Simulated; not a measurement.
# Electroresistance of Zr/AlN/NbC, part 4 of 6

Aim: does the conductance of Zr/AlN/NbC change when the barrier's polarity is reversed? The lower electrode is Zr hcp(0001), the upper one NbC rock salt(111); the barrier is AlN wurtzite(0001) (whole bilayers). In the first transport cell, after relaxation, the nearest pair of electrode and barrier is Zr–N at 2.50 Å, at a slant, at the lower face and C–N at 2.42 Å, along the normal, at the upper one. All share a net of side 3.13 Å, which strains the lower electrode by -3.1 %, the upper one by -1.6 % and the barrier by +0.0 %, against typed lattice constants near PBE's. The first steps treat the bulk electrodes alone.

PBE DFT, plane waves, PAW files (the session's first sound run).

So far, transmission at the Fermi level (a spin, zone mean): step 5 (transmission over a wide range of energy, polarity N face …) 3.2e-4. Also channels of the lower lead: step 5 0.660.

### Step 6. Conductance, polarity N face on the lower electrode, gap between the electrodes 11.77 Å

Level of this step: PBE DFT, plane waves, PAW files; ballistic transmission by layer matching between semi-infinite leads.

The conductance needs T(E) within ten thermal energies of the Fermi level, on steps under 1.5 kT, and a finer mesh (30×30), since the current can rest on few wavevectors.

The input, input.yaml:

```yaml
crystal:
  lattice:
    - [3.13, 0.0, 0.0]
    - [-1.565, 2.7106595138, 0.0]
    - [0.0, 0.0, 70.5792563928]
  atoms:
    - { symbol: Zr, position: [0.0, 0.0, 0.0991792824] }
    - { symbol: Zr, position: [0.33333333, 0.66666667, 0.1369413823] }
    - { symbol: Zr, position: [0.0, 0.0, 0.1747034823] }
    - { symbol: Zr, position: [0.33333333, 0.66666667, 0.2124655823] }
    - { symbol: Zr, position: [0.0, 0.0, 0.2502276822] }
    - { symbol: Zr, position: [0.33333333, 0.66666667, 0.2879897822] }
    - { symbol: Zr, position: [0.0, 0.0, 0.3257518821] }
    - { symbol: Zr, position: [0.33333333, 0.66666667, 0.3635139821] }
    - { symbol: Zr, position: [0.0, 0.0, 0.4012760821] }
    - { symbol: Zr, position: [0.33333333, 0.66666667, 0.439038182] }
    - { symbol: Zr, position: [0.0, 0.0, 0.4773846849] }
    - { symbol: "N", position: [0.33333333, 0.66666667, 0.501809909] }
    - { symbol: Al, position: [0.66666667, 0.33333333, 0.5117106404] }
    - { symbol: "N", position: [0.66666667, 0.33333333, 0.5381703427] }
    - { symbol: Al, position: [0.33333333, 0.66666667, 0.5474681524] }
    - { symbol: "N", position: [0.33333333, 0.66666667, 0.5740033133] }
    - { symbol: Al, position: [0.66666667, 0.33333333, 0.5833376526] }
    - { symbol: "N", position: [0.66666667, 0.33333333, 0.6098973864] }
    - { symbol: Al, position: [0.33333333, 0.66666667, 0.6209816876] }
    - { symbol: C, position: [0.66666667, 0.33333333, 0.6441324045] }
    - { symbol: Nb, position: [0.0, 0.0, 0.6601067802] }
    - { symbol: C, position: [0.33333333, 0.66666667, 0.6786232369] }
    - { symbol: Nb, position: [0.66666667, 0.33333333, 0.6971396937] }
    - { symbol: C, position: [0.0, 0.0, 0.7156561504] }
    - { symbol: Nb, position: [0.33333333, 0.66666667, 0.7341726071] }
    - { symbol: C, position: [0.66666667, 0.33333333, 0.7526890638] }
    - { symbol: Nb, position: [0.0, 0.0, 0.7712055206] }
    - { symbol: C, position: [0.33333333, 0.66666667, 0.7897219773] }
    - { symbol: Nb, position: [0.66666667, 0.33333333, 0.808238434] }
    - { symbol: C, position: [0.0, 0.0, 0.8267548907] }
    - { symbol: Nb, position: [0.33333333, 0.66666667, 0.8452713474] }
    - { symbol: C, position: [0.66666667, 0.33333333, 0.8637878042] }
    - { symbol: Nb, position: [0.0, 0.0, 0.8823042609] }
    - { symbol: C, position: [0.33333333, 0.66666667, 0.9008207176] }
kpoints:
  mp_grid: { grid: [12, 12, 1] }
scf:
  occupations: { method: fermi_dirac, width: 0.1 }
  max_iter: 150
hamiltonian:
  xc: pbe
output:
  transmission:
    kmesh: [30, 30]
    e_range: [-0.26, 0.27]
    de: 0.0375
    leads: [[4, 6], [26, 28]]
```

Started as:

```
$ dft run input.yaml --threads 4 --pin off --max-ram 12288MiB --backend cpu --events-out ev --progress --plain --runs-dir out
```

Numbers of over 12 decimals in the logs are rounded to 6 here.

Output:

```text
[...]
Crystal: 34 atoms, lattice volume = 598.820 Å³
Basis set: ecut = 420 eV, 11611 PW (Γ)
Bands: 178, of which v1, the nominal top of the filled ones, is band 144 counted from 1 (143 counted from 0)
Symmetry: 6 space group operations
[...]
k-points: 19 of 144 (time reversal used)
[...]
SCF iter   1: F=—  HF=-83595.991919 eV  |F-HF|=—  |Δ(HF+E_count)|=         —  Δρ=2.35e-2  dr2=1.40e3  ethr=1.77e-3  ⟨swp⟩=8.7  Hψ=15987  notcnv=0
[...]
SCF iter  12: F=-83593.507491 eV  HF=-83593.507491 eV  |F-HF|=2.30e-8  |Δ(HF+E_count)|=   2.46e-9  Δρ=1.30e-6  dr2=3.38e-8  ethr=3.48e-11  ⟨swp⟩=11.1  Hψ=8943  notcnv=0
SCF 1 converged in 12 iterations: F = -83593.507491 eV  dr2 = 3.38e-8
[...]
transmission: 616 of 6097 steps passed
transmission: 1220 of 6097 steps passed
[...]
transmission: 6097 of 6097 steps passed
SCF converged after 12 iterations
Free energy (F): -83593.507491 eV
[...]
Internal energy: -83592.837008 eV  (E = F + TS)
E sigma→0 (E₀):  -83593.172250 eV
Entropy (-TS):   -0.670483 eV (-19.720 meV/atom)
Fermi energy:    11.388672 eV
[...]
--- Band table (eV; the first three rows and the last of 19) ---
  k-point 0: bands = [... 140 lower, 11.5260, 11.5891, 11.6547, 11.6767, 11.6767, 11.7673, 11.8664, 11.9337, ... 30 higher]
  k-point 1: bands = [... 140 lower, 11.6016, 11.6214, 11.6544, 11.7318, 11.7582, 11.8301, 11.8381, 11.9696, ... 30 higher]
  k-point 2: bands = [... 140 lower, 11.2738, 11.3421, 11.3838, 11.4467, 11.5021, 11.5544, 11.6563, 11.6907, ... 30 higher]
  k-point 18: bands = [... 140 lower, 10.9264, 11.4322, 11.4639, 11.4747, 11.4849, 11.5055, 11.5259, 11.5460, ... 30 higher]
--- Transmission ---
  basis      : 73 plane waves across, 67 finite elements along
  points     : 91, standing for a mesh of 30 x 30
  filling    : by the input's occupations and mesh, since the crystals that have channels conduct as metals do. If one of these is a semiconductor, that mesh has misplaced its level
[...]
filled         : 33.8 meV under the level at which it is neutral
    channels       : 7.255556e-1 a spin
    conductance    : 6.9121e14 S/m² at 300 K; may be off by some 0.0 % by where its bands' edges are placed, 7.0 % from the k-mesh, 14.4 % from the distance to neutral
    slowest decay  : 0.0082 /Å at (0.4333, 0.0000)
[...]
filled         : 0.4 meV under the level at which it is neutral
    channels       : 1.220000e0 a spin
[...]
slowest decay  : 0.2164 /Å at (0.3333, 0.3000)
  junction   : crystal 0 to crystal 1, 19.69 to 54.31 Å
    transmission   : 4.228498e-4 a spin
    conductance    : 3.9748e11 S/m² at 300 K (4.0218e11 on every other point, 4.0037e11 on every other energy)
    error estimate : 0.7 % from the energy spacing and 2.1 % from band edges of the leads and from resonances (wavevectors taken as independent; lower de), 14.3 % from the k-mesh, 45.9 % from the steps of its leads' Hamiltonians or their offsets (lay more layers), 7.1 % from the distance to neutral
    resistance     : 2.5147e0 Ω µm² beyond half of each lead's own
```

Run time: 6.8 min. Hardware: 4 threads of Arm Neoverse V1, shared host; peak memory 3.2 GiB; 20 min of CPU time.

This step gave:

```yaml
transmission_at_the_fermi_level_a_spin_zone_mean: 4.23e-4
channels_of_the_lower_lead: 0.7256
channels_of_the_upper_lead: 1.22
ballistic_conductance_of_the_lower_lead: 6.91e14 S/m²
ballistic_conductance_of_the_upper_lead: 1.11e15 S/m²
junction_conductance: 3.97e11 S/m²
error_estimates_by_source_in_the_log_s_order: 0.7, 2.1, 14.3, 45.9, 7.1 %
resistance_area_product_beyond_the_leads: 2.515 Ω um²
```

One spin. The transmission, zone mean by energy, zero at the Fermi level:

| energy (eV) | transmission, zone mean |
| --- | --- |
| -0.260 | 8.7e-4 |
| -0.223 | 7.8e-4 |
| -0.185 | 7.0e-4 |
| -0.147 | 6.8e-4 |
| -0.110 | 6.0e-4 |
| -0.072 | 5.0e-4 |
| -0.035 | 4.7e-4 |
| 0.003 | 4.2e-4 |
| 0.040 | 3.9e-4 |
| 0.077 | 3.7e-4 |
| 0.115 | 3.5e-4 |
| 0.152 | 3.3e-4 |
| 0.190 | 3.1e-4 |
| 0.228 | 3.3e-4 |
| 0.265 | 3.1e-4 |

One spin. Open channels, zone mean against energy, zero at the Fermi level:

| energy (eV) | lower lead | upper lead |
| --- | --- | --- |
| -0.260 | 0.63 | 1.11 |
| -0.223 | 0.63 | 1.11 |
| -0.185 | 0.626 | 1.12 |
| -0.147 | 0.672 | 1.14 |
| -0.110 | 0.659 | 1.14 |
| -0.072 | 0.599 | 1.14 |
| -0.035 | 0.666 | 1.23 |
| 0.003 | 0.726 | 1.22 |
| 0.040 | 0.859 | 1.22 |
| 0.077 | 1.05 | 1.24 |
| 0.115 | 1.19 | 1.25 |
| 0.152 | 1.22 | 1.25 |
| 0.190 | 1.22 | 1.27 |
| 0.228 | 1.23 | 1.29 |
| 0.265 | 1.28 | 1.29 |

Transmission over k1 and k2. At 0.0025 eV from the Fermi level.

Values in units of 1e-3, 12 rows by 16 columns, each cell a mean:
```
2.2 0.6 0.0 0.0 0.0 0.0 0.0 0.5 1.9 0.9 0.1 0.4 0.1 0.2 0.3 0.5
0.0 0.0 0.0 0.0 0.0 0.0 0.0 0.0 0.0 0.0 0.0 0.4 0.1 0.0 0.3 0.3
0.0 0.0 0.0 0.0 0.0 0.0 0.0 0.0 0.0 0.0 0.0 0.0 0.1 0.1 0.1 0.1
0.0 0.0 0.0 0.0 0.1 0.6 0.5 0.5 0.4 0.0 0.0 0.0 0.0 0.2 0.4 0.3
0.2 0.0 0.0 0.0 0.2 0.5 1.4 2.2 1.4 0.6 0.2 0.0 0.0 0.0 0.0 0.4
3.0 0.2 0.0 0.0 0.1 0.6 1.8 5.9 5.9 2.3 0.7 0.1 0.0 0.0 0.1 2.4
2.2 0.9 0.0 0.0 0.0 0.3 0.6 2.3 5.4 3.3 0.9 0.6 0.0 0.0 0.0 0.5
0.0 0.1 0.0 0.0 0.0 0.0 0.1 0.6 1.0 0.9 0.5 0.6 0.0 0.0 0.0 0.0
0.1 0.4 0.4 0.1 0.0 0.0 0.0 0.0 0.2 0.4 0.4 0.1 0.0 0.0 0.0 0.0
0.1 0.1 0.0 0.0 0.2 0.1 0.0 0.0 0.0 0.0 0.0 0.0 0.0 0.0 0.0 0.0
0.2 0.4 0.3 0.1 0.4 0.3 0.0 0.4 0.0 0.0 0.0 0.0 0.0 0.0 0.0 0.2
3.0 0.5 0.1 0.1 0.2 0.1 0.1 2.6 2.8 0.5 0.0 0.0 0.0 0.0 0.1 2.5
```
Columns: k1 (b1) from -0.5 to 0.467; rows upwards: k2 (b2) from -0.5 to 0.467.

G = 4.0e11 S/m² (1/G = 2.52 Ω µm²). The largest error estimate is 46 %, from the leads' potential steps. In the worse lead the potential repeats within 61 meV, which the program flags as too much for a lead, so G carries that doubt. By hand, Landauer's formula with T at one energy: G = (e²/h) ΣT / A = 3.874e-5 S × 8.5e-4 / 8.484 Å² = 3.9e11 S/m², with T summed over both spins. The printed value averages T over the Fermi window and is 1.0 times this.

### Step 7. Relaxing the interfaces, box 39.5 Å, polarity Al face on the lower electrode

This step: PBE DFT, plane waves, PAW files.

System of this step: Zr/AlN/NbC. The cell holds 16 atoms: 4 Zr, 4 Al, 4 N, 2 C and 2 Nb. Its edges and angles: a = 3.130 Å, b = 3.130 Å, c = 39.494 Å, α = 90.0°, β = 90.0°, γ = 120.0°. Vacuum lies along c.

The new interface needs a relaxation of its own, since bond lengths at the faces set the dipole and the overlap. A short slab in vacuum serves: only the barrier and the layers next to it are taken over, and later cells can add or drop layers in the barrier's middle. The dipole correction removes the field that unlike faces would set up across the vacuum.

The input, input.yaml:

```yaml
crystal:
  lattice:
    - [3.13, 0.0, 0.0]
    - [-1.565, 2.7106595138, 0.0]
    - [0.0, 0.0, 39.494273187]
  atoms:
    - { symbol: Zr, position: [0.33333333, 0.66666667, 0.2025610134] }
    - { symbol: Zr, position: [0.0, 0.0, 0.2694320167] }
    - { symbol: Zr, position: [0.33333333, 0.66666667, 0.33630302] }
    - { symbol: Zr, position: [0.0, 0.0, 0.4031740232] }
    - { symbol: Al, position: [0.33333333, 0.66666667, 0.4641238687] }
    - { symbol: "N", position: [0.66666667, 0.33333333, 0.4791224989] }
    - { symbol: Al, position: [0.66666667, 0.33333333, 0.5276773866] }
    - { symbol: "N", position: [0.33333333, 0.66666667, 0.5426760168] }
    - { symbol: Al, position: [0.33333333, 0.66666667, 0.5912309046] }
    - { symbol: "N", position: [0.66666667, 0.33333333, 0.6062295348] }
    - { symbol: Al, position: [0.66666667, 0.33333333, 0.6547844225] }
    - { symbol: "N", position: [0.33333333, 0.66666667, 0.6697830527] }
    - { symbol: C, position: [0.66666667, 0.33333333, 0.6976351921] }
    - { symbol: Nb, position: [0.0, 0.0, 0.7309031236] }
    - { symbol: C, position: [0.33333333, 0.66666667, 0.7641710551] }
    - { symbol: Nb, position: [0.66666667, 0.33333333, 0.7974389866] }
kpoints:
  mp_grid: { grid: [8, 8, 1] }
scf:
  occupations: { method: fermi_dirac, width: 0.1 }
  max_iter: 150
hamiltonian:
  xc: pbe
efield:
  axis: 3
  dipole_correction: true
relax:
  f_tol: 0.04
  max_steps: 90
output:
  forces: true
```

Output:

```text
[...]
Crystal: 16 atoms, lattice volume = 335.084 Å³
Basis set: ecut = 420 eV, 6467 PW (Γ), exchange–correlation on 48×48×540 points (8 copies of the dense FFT grid, shifted against one another)
Bands: 73, of which v1, the nominal top of the filled ones, is band 57 counted from 1 (56 counted from 0)
Symmetry: 6 space group operations
[...]
k-points: 10 of 64 (time reversal used)
[...]
SCF iter   1: F=—  HF=-30029.358814 eV  |F-HF|=—  |Δ(HF+E_count)|=         —  Δρ=1.87e-2  dr2=1.17e2  ethr=1.77e-3  p=-0.037 e·Å  D=-1.99e-2 V/Å  ΔV_dip=0.79 eV  dr2_dipole=1.19e2  V_vac-E_F(+/−)=4.97/4.18 eV  ⟨swp⟩=9.5  Hψ=3614  notcnv=0
[...]
SCF iter   8: F=-30028.953553 eV  HF=-30028.953568 eV  |F-HF|=1.52e-5  |Δ(HF+E_count)|=   5.39e-6  Δρ=4.48e-5  dr2=1.97e-5  ethr=3.51e-8  p=-0.013 e·Å  D=-7.10e-3 V/Å  ΔV_dip=0.28 eV  dr2_dipole=4.35e-8  V_vac-E_F(+/−)=4.50/4.22 eV  ⟨swp⟩=5.0  Hψ=2525  notcnv=0
[...]
SCF 1 converged in 8 iterations: F = -30028.953553 eV  dr2 = 1.97e-5
[...]
relax step   1: F+E_penalty+E_count = -30028.95355262 eV  Δ(F+E_penalty+E_count) = +0.000e0 eV  max|allowed force component| = 9.417e0 eV/Å  Δτ_max = 0.0000 Å  (8 SCF iters, dr2 threshold 4.00e-5 eV, accepted)
[...]
SCF iter   1: F=—  HF=-30031.057143 eV  |F-HF|=—  |Δ(HF+E_count)|=         —  Δρ=1.85e-2  dr2=3.37e1  ethr=3.10e-3  p=-0.013 e·Å  D=-7.10e-3 V/Å  ΔV_dip=0.28 eV  dr2_dipole=2.77e1  V_vac-E_F(+/−)=4.65/4.37 eV  ⟨swp⟩=5.7  Hψ=1993  notcnv=0
[...]
SCF iter   7: F=-30030.577932 eV  HF=-30030.577954 eV  |F-HF|=2.12e-5  |Δ(HF+E_count)|=   1.09e-5  Δρ=4.47e-5  dr2=1.98e-5  ethr=8.77e-8  p=-0.006 e·Å  D=-3.07e-3 V/Å  ΔV_dip=0.12 eV  dr2_dipole=5.51e-6  V_vac-E_F(+/−)=4.36/4.24 eV  ⟨swp⟩=3.9  Hψ=2728  notcnv=0
[...]
SCF 2 converged in 7 iterations: F = -30030.577932 eV  dr2 = 1.98e-5
relax step   2: F+E_penalty+E_count = -30030.57793243 eV  Δ(F+E_penalty+E_count) = -1.624e0 eV  max|allowed force component| = 6.734e0 eV/Å  Δτ_max = 0.1949 Å  (7 SCF iters, dr2 threshold 1.00e-4 eV, accepted)
SCF iter   1: F=—  HF=-30032.266251 eV  |F-HF|=—  |Δ(HF+E_count)|=         —  Δρ=1.73e-2  dr2=2.21e1  ethr=3.10e-3  p=-0.006 e·Å  D=-3.07e-3 V/Å  ΔV_dip=0.12 eV  dr2_dipole=1.67e1  V_vac-E_F(+/−)=4.49/4.36 eV  ⟨swp⟩=3.9  Hψ=1738  notcnv=0  defer=2
[...]
SCF iter   7: F=-30031.894022 eV  HF=-30031.894030 eV  |F-HF|=7.89e-6  |Δ(HF+E_count)|=   4.07e-8  Δρ=2.76e-5  dr2=7.08e-6  ethr=8.77e-8  p=-0.005 e·Å  D=-2.84e-3 V/Å  ΔV_dip=0.11 eV  dr2_dipole=2.91e-6  V_vac-E_F(+/−)=4.36/4.25 eV  ⟨swp⟩=3.1  Hψ=2645  notcnv=0
[...]
SCF 3 converged in 7 iterations: F = -30031.894022 eV  dr2 = 7.08e-6
relax step   3: F+E_penalty+E_count = -30031.89402174 eV  Δ(F+E_penalty+E_count) = -1.316e0 eV  max|allowed force component| = 3.391e0 eV/Å  Δτ_max = 0.1953 Å  (7 SCF iters, dr2 threshold 1.00e-4 eV, accepted)
[...]
relax step   4: F+E_penalty+E_count = -30032.68456837 eV  Δ(F+E_penalty+E_count) = -7.905e-1 eV  max|allowed force component| = 1.066e0 eV/Å  Δτ_max = 0.1977 Å  (7 SCF iters, dr2 threshold 1.00e-4 eV, accepted)
[...]
relax step   5: F+E_penalty+E_count = -30032.86375128 eV  Δ(F+E_penalty+E_count) = -1.792e-1 eV  max|allowed force component| = 4.524e-1 eV/Å  Δτ_max = 0.2000 Å  (7 SCF iters, dr2 threshold 1.00e-4 eV, accepted)
[...]
relax step   6: F+E_penalty+E_count = -30032.91547813 eV  Δ(F+E_penalty+E_count) = -5.173e-2 eV  max|allowed force component| = 3.100e-1 eV/Å  Δτ_max = 0.1598 Å  (7 SCF iters, dr2 threshold 2.02e-5 eV, accepted)
[...]
relax step   7: F+E_penalty+E_count = -30032.93155961 eV  Δ(F+E_penalty+E_count) = -1.608e-2 eV  max|allowed force component| = 1.327e-1 eV/Å  Δτ_max = 0.0754 Å  (6 SCF iters, dr2 threshold 1.73e-5 eV, accepted)
[...]
relax step   8: F+E_penalty+E_count = -30032.93824091 eV  Δ(F+E_penalty+E_count) = -6.681e-3 eV  max|allowed force component| = 8.761e-2 eV/Å  Δτ_max = 0.0791 Å  (9 SCF iters, dr2 threshold 3.22e-6 eV, accepted)
[...]
relax step   9: F+E_penalty+E_count = -30032.93900849 eV  Δ(F+E_penalty+E_count) = -7.676e-4 eV  max|allowed force component| = 5.025e-2 eV/Å  Δτ_max = 0.0097 Å  (8 SCF iters, accepted)
SCF iter   1: F=—  HF=-30032.940100 eV  |F-HF|=—  |Δ(HF+E_count)|=         —  Δρ=7.86e-4  dr2=9.55e-3  ethr=1.33e-4  p=-0.010 e·Å  D=-5.60e-3 V/Å  ΔV_dip=0.22 eV  dr2_dipole=2.22e-4  V_vac-E_F(+/−)=4.46/4.24 eV  ⟨swp⟩=2.0  Hψ=1119  notcnv=0  defer=7
[...]
SCF iter   7: F=-30032.939344 eV  HF=-30032.939344 eV  |F-HF|=1.77e-8  |Δ(HF+E_count)|=   3.37e-8  Δρ=1.57e-6  dr2=1.95e-8  ethr=8.77e-11  p=-0.010 e·Å  D=-5.61e-3 V/Å  ΔV_dip=0.22 eV  dr2_dipole=8.10e-10  V_vac-E_F(+/−)=4.46/4.24 eV  ⟨swp⟩=4.7  Hψ=2398  notcnv=0
[...]
SCF 10 converged in 7 iterations: F = -30032.939344 eV  dr2 = 1.95e-8
relax step  10: F+E_penalty+E_count = -30032.93934359 eV  Δ(F+E_penalty+E_count) = -3.351e-4 eV  max|allowed force component| = 3.584e-2 eV/Å  Δτ_max = 0.0088 Å  (7 SCF iters, accepted)
SCF converged after 7 iterations
Free energy (F): -30032.939344 eV
[...]
Internal energy: -30032.605973 eV  (E = F + TS)
E sigma→0 (E₀):  -30032.772659 eV
Entropy (-TS):   -0.333370 eV (-20.836 meV/atom)
Fermi energy:    6.826954 eV
Dipole field:    D = -0.005578 V/Å  (p = -0.010329 e·Å, saw-weighted, corrected)
Work function:   Φ+ = 4.4558 eV   Φ− = 4.2360 eV
[...]
--- Forces (eV/Å), atoms counted from 1 ---
  atom   1  Zr    -0.00000000     0.00000000     0.00005236
  atom   2  Zr     0.00000000    -0.00000000     0.00039598
  atom   3  Zr     0.00000000     0.00000000    -0.00060574
  atom   4  Zr     0.00000000     0.00000000    -0.00031995
  atom   5  Al     0.00000000    -0.00000000    -0.03051222
  atom   6  N     -0.00000000    -0.00000000     0.03584353
  atom   7  Al     0.00000000     0.00000000     0.01210157
  atom   8  N      0.00000000     0.00000000    -0.00980928
  atom   9  Al    -0.00000000    -0.00000000    -0.00625785
  atom  10  N      0.00000000    -0.00000000    -0.01201230
  atom  11  Al     0.00000000     0.00000000     0.00896014
  atom  12  N      0.00000000     0.00000000    -0.00222394
  atom  13  C      0.00000000     0.00000000     0.01056579
  atom  14  Nb    -0.00000000     0.00000000     0.00323711
  atom  15  C      0.00000000    -0.00000000    -0.00494613
  atom  16  Nb     0.00000000     0.00000000    -0.00439914
  max |Σ_I F_I| component: 6.99e-5 eV/Å
--- Relaxed structure (10 steps of the walk, 10 accepted, 0 SCFs on fresh bases) ---
  F+E_penalty+E_count = -30032.93934359 eV   max|allowed force component| = 3.584e-2 eV/Å
  atoms:
    - { symbol: Zr, position: [0.333333, 0.666667, 0.193896] }
[...]
- { symbol: Zr, position: [0.333333, 0.666667, 0.326685] }
[...]
- { symbol: Al, position: [0.333333, 0.666667, 0.462920] }
    - { symbol: N, position: [0.666667, 0.333333, 0.477217] }
    - { symbol: Al, position: [0.666667, 0.333333, 0.527216] }
    - { symbol: N, position: [0.333333, 0.666667, 0.539978] }
    - { symbol: Al, position: [0.333333, 0.666667, 0.590165] }
    - { symbol: N, position: [0.666667, 0.333333, 0.601386] }
    - { symbol: Al, position: [0.666667, 0.333333, 0.653128] }
    - { symbol: N, position: [0.333333, 0.666667, 0.658242] }
    - { symbol: C, position: [0.666667, 0.333333, 0.718438] }
[...]
- { symbol: C, position: [0.333333, 0.666667, 0.783169] }
    - { symbol: Nb, position: [0.666667, 0.333333, 0.809945] }
```

Run time: 58 s. Hardware: 4 threads; peak memory 0.93 GiB; 3.8 min of CPU time.

Step by step:

| step | energy less that of the first step (eV) | largest force component (eV/Å) |
| --- | --- | --- |
| 1 | 0.0000 | 9.4172 |
| 2 | -1.6244 | 6.7339 |
| 3 | -2.9405 | 3.3908 |
| 4 | -3.7310 | 1.0661 |
| 5 | -3.9102 | 0.4524 |
| 6 | -3.9619 | 0.3100 |
| 7 | -3.9780 | 0.1327 |
| 8 | -3.9847 | 0.0876 |
| 9 | -3.9855 | 0.0502 |
| 10 | -3.9858 | 0.0358 |

Forces are held to the 6 operations that the run works with; a distortion that breaks them can't arise in this run.

The atoms that moved most (Å):

| atom | dx | dy | dz | length |
| --- | --- | --- | --- | --- |
| C13 | 0.000 | 0.000 | 0.822 | 0.822 |
| C15 | 0.000 | 0.000 | 0.750 | 0.750 |
| Nb14 | 0.000 | 0.000 | 0.540 | 0.540 |
| Nb16 | 0.000 | 0.000 | 0.494 | 0.494 |
| Zr2 | 0.000 | 0.000 | -0.459 | 0.459 |
| N12 | 0.000 | 0.000 | -0.456 | 0.456 |
| Zr4 | 0.000 | 0.000 | -0.423 | 0.423 |
| Zr3 | 0.000 | 0.000 | -0.380 | 0.380 |

The relaxed structure:

```cif
data_structure
_symmetry_space_group_name_H-M 'P 1'
_symmetry_Int_Tables_number 1
_cell_length_a 3.1300
_cell_length_b 3.1300
_cell_length_c 39.4943
_cell_angle_alpha 90.000
_cell_angle_beta 90.000
_cell_angle_gamma 120.000
_cell_volume 335.08
loop_
_atom_site_label
_atom_site_type_symbol
_atom_site_fract_x
_atom_site_fract_y
_atom_site_fract_z
_atom_site_occupancy
Zr1 Zr 0.33333 0.66667 0.19390 1
Zr2 Zr 0.00000 0.00000 0.25780 1
Zr3 Zr 0.33333 0.66667 0.32669 1
Zr4 Zr 0.00000 0.00000 0.39248 1
Al5 Al 0.33333 0.66667 0.46292 1
N6 N 0.66667 0.33333 0.47722 1
Al7 Al 0.66667 0.33333 0.52722 1
N8 N 0.33333 0.66667 0.53998 1
Al9 Al 0.33333 0.66667 0.59016 1
N10 N 0.66667 0.33333 0.60139 1
Al11 Al 0.66667 0.33333 0.65313 1
N12 N 0.33333 0.66667 0.65824 1
C13 C 0.66667 0.33333 0.71844 1
Nb14 Nb 0.00000 0.00000 0.74458 1
C15 C 0.33333 0.66667 0.78317 1
Nb16 Nb 0.66667 0.33333 0.80995 1
```

This step gave:

- free energy: -30032.9393 eV
- Fermi energy: 6.827 eV

The largest force component on a free atom ends at 0.036 eV/Å. At one or more of this run's solves the program warned of density in the dipole ramp over its bound, where dipole, forces and levels can be off.

(Continued in part 5 of 6.)

[Logs are printed without paths, hosts, clocks, repeated set-up lines and the standing remarks that a program may print on its own settings, such as how far it seeks lower states.]

[Hosts, paths, dates, database ids (printed as entryN), source tags and the programs' standing remarks are cut or masked in the printed files.]
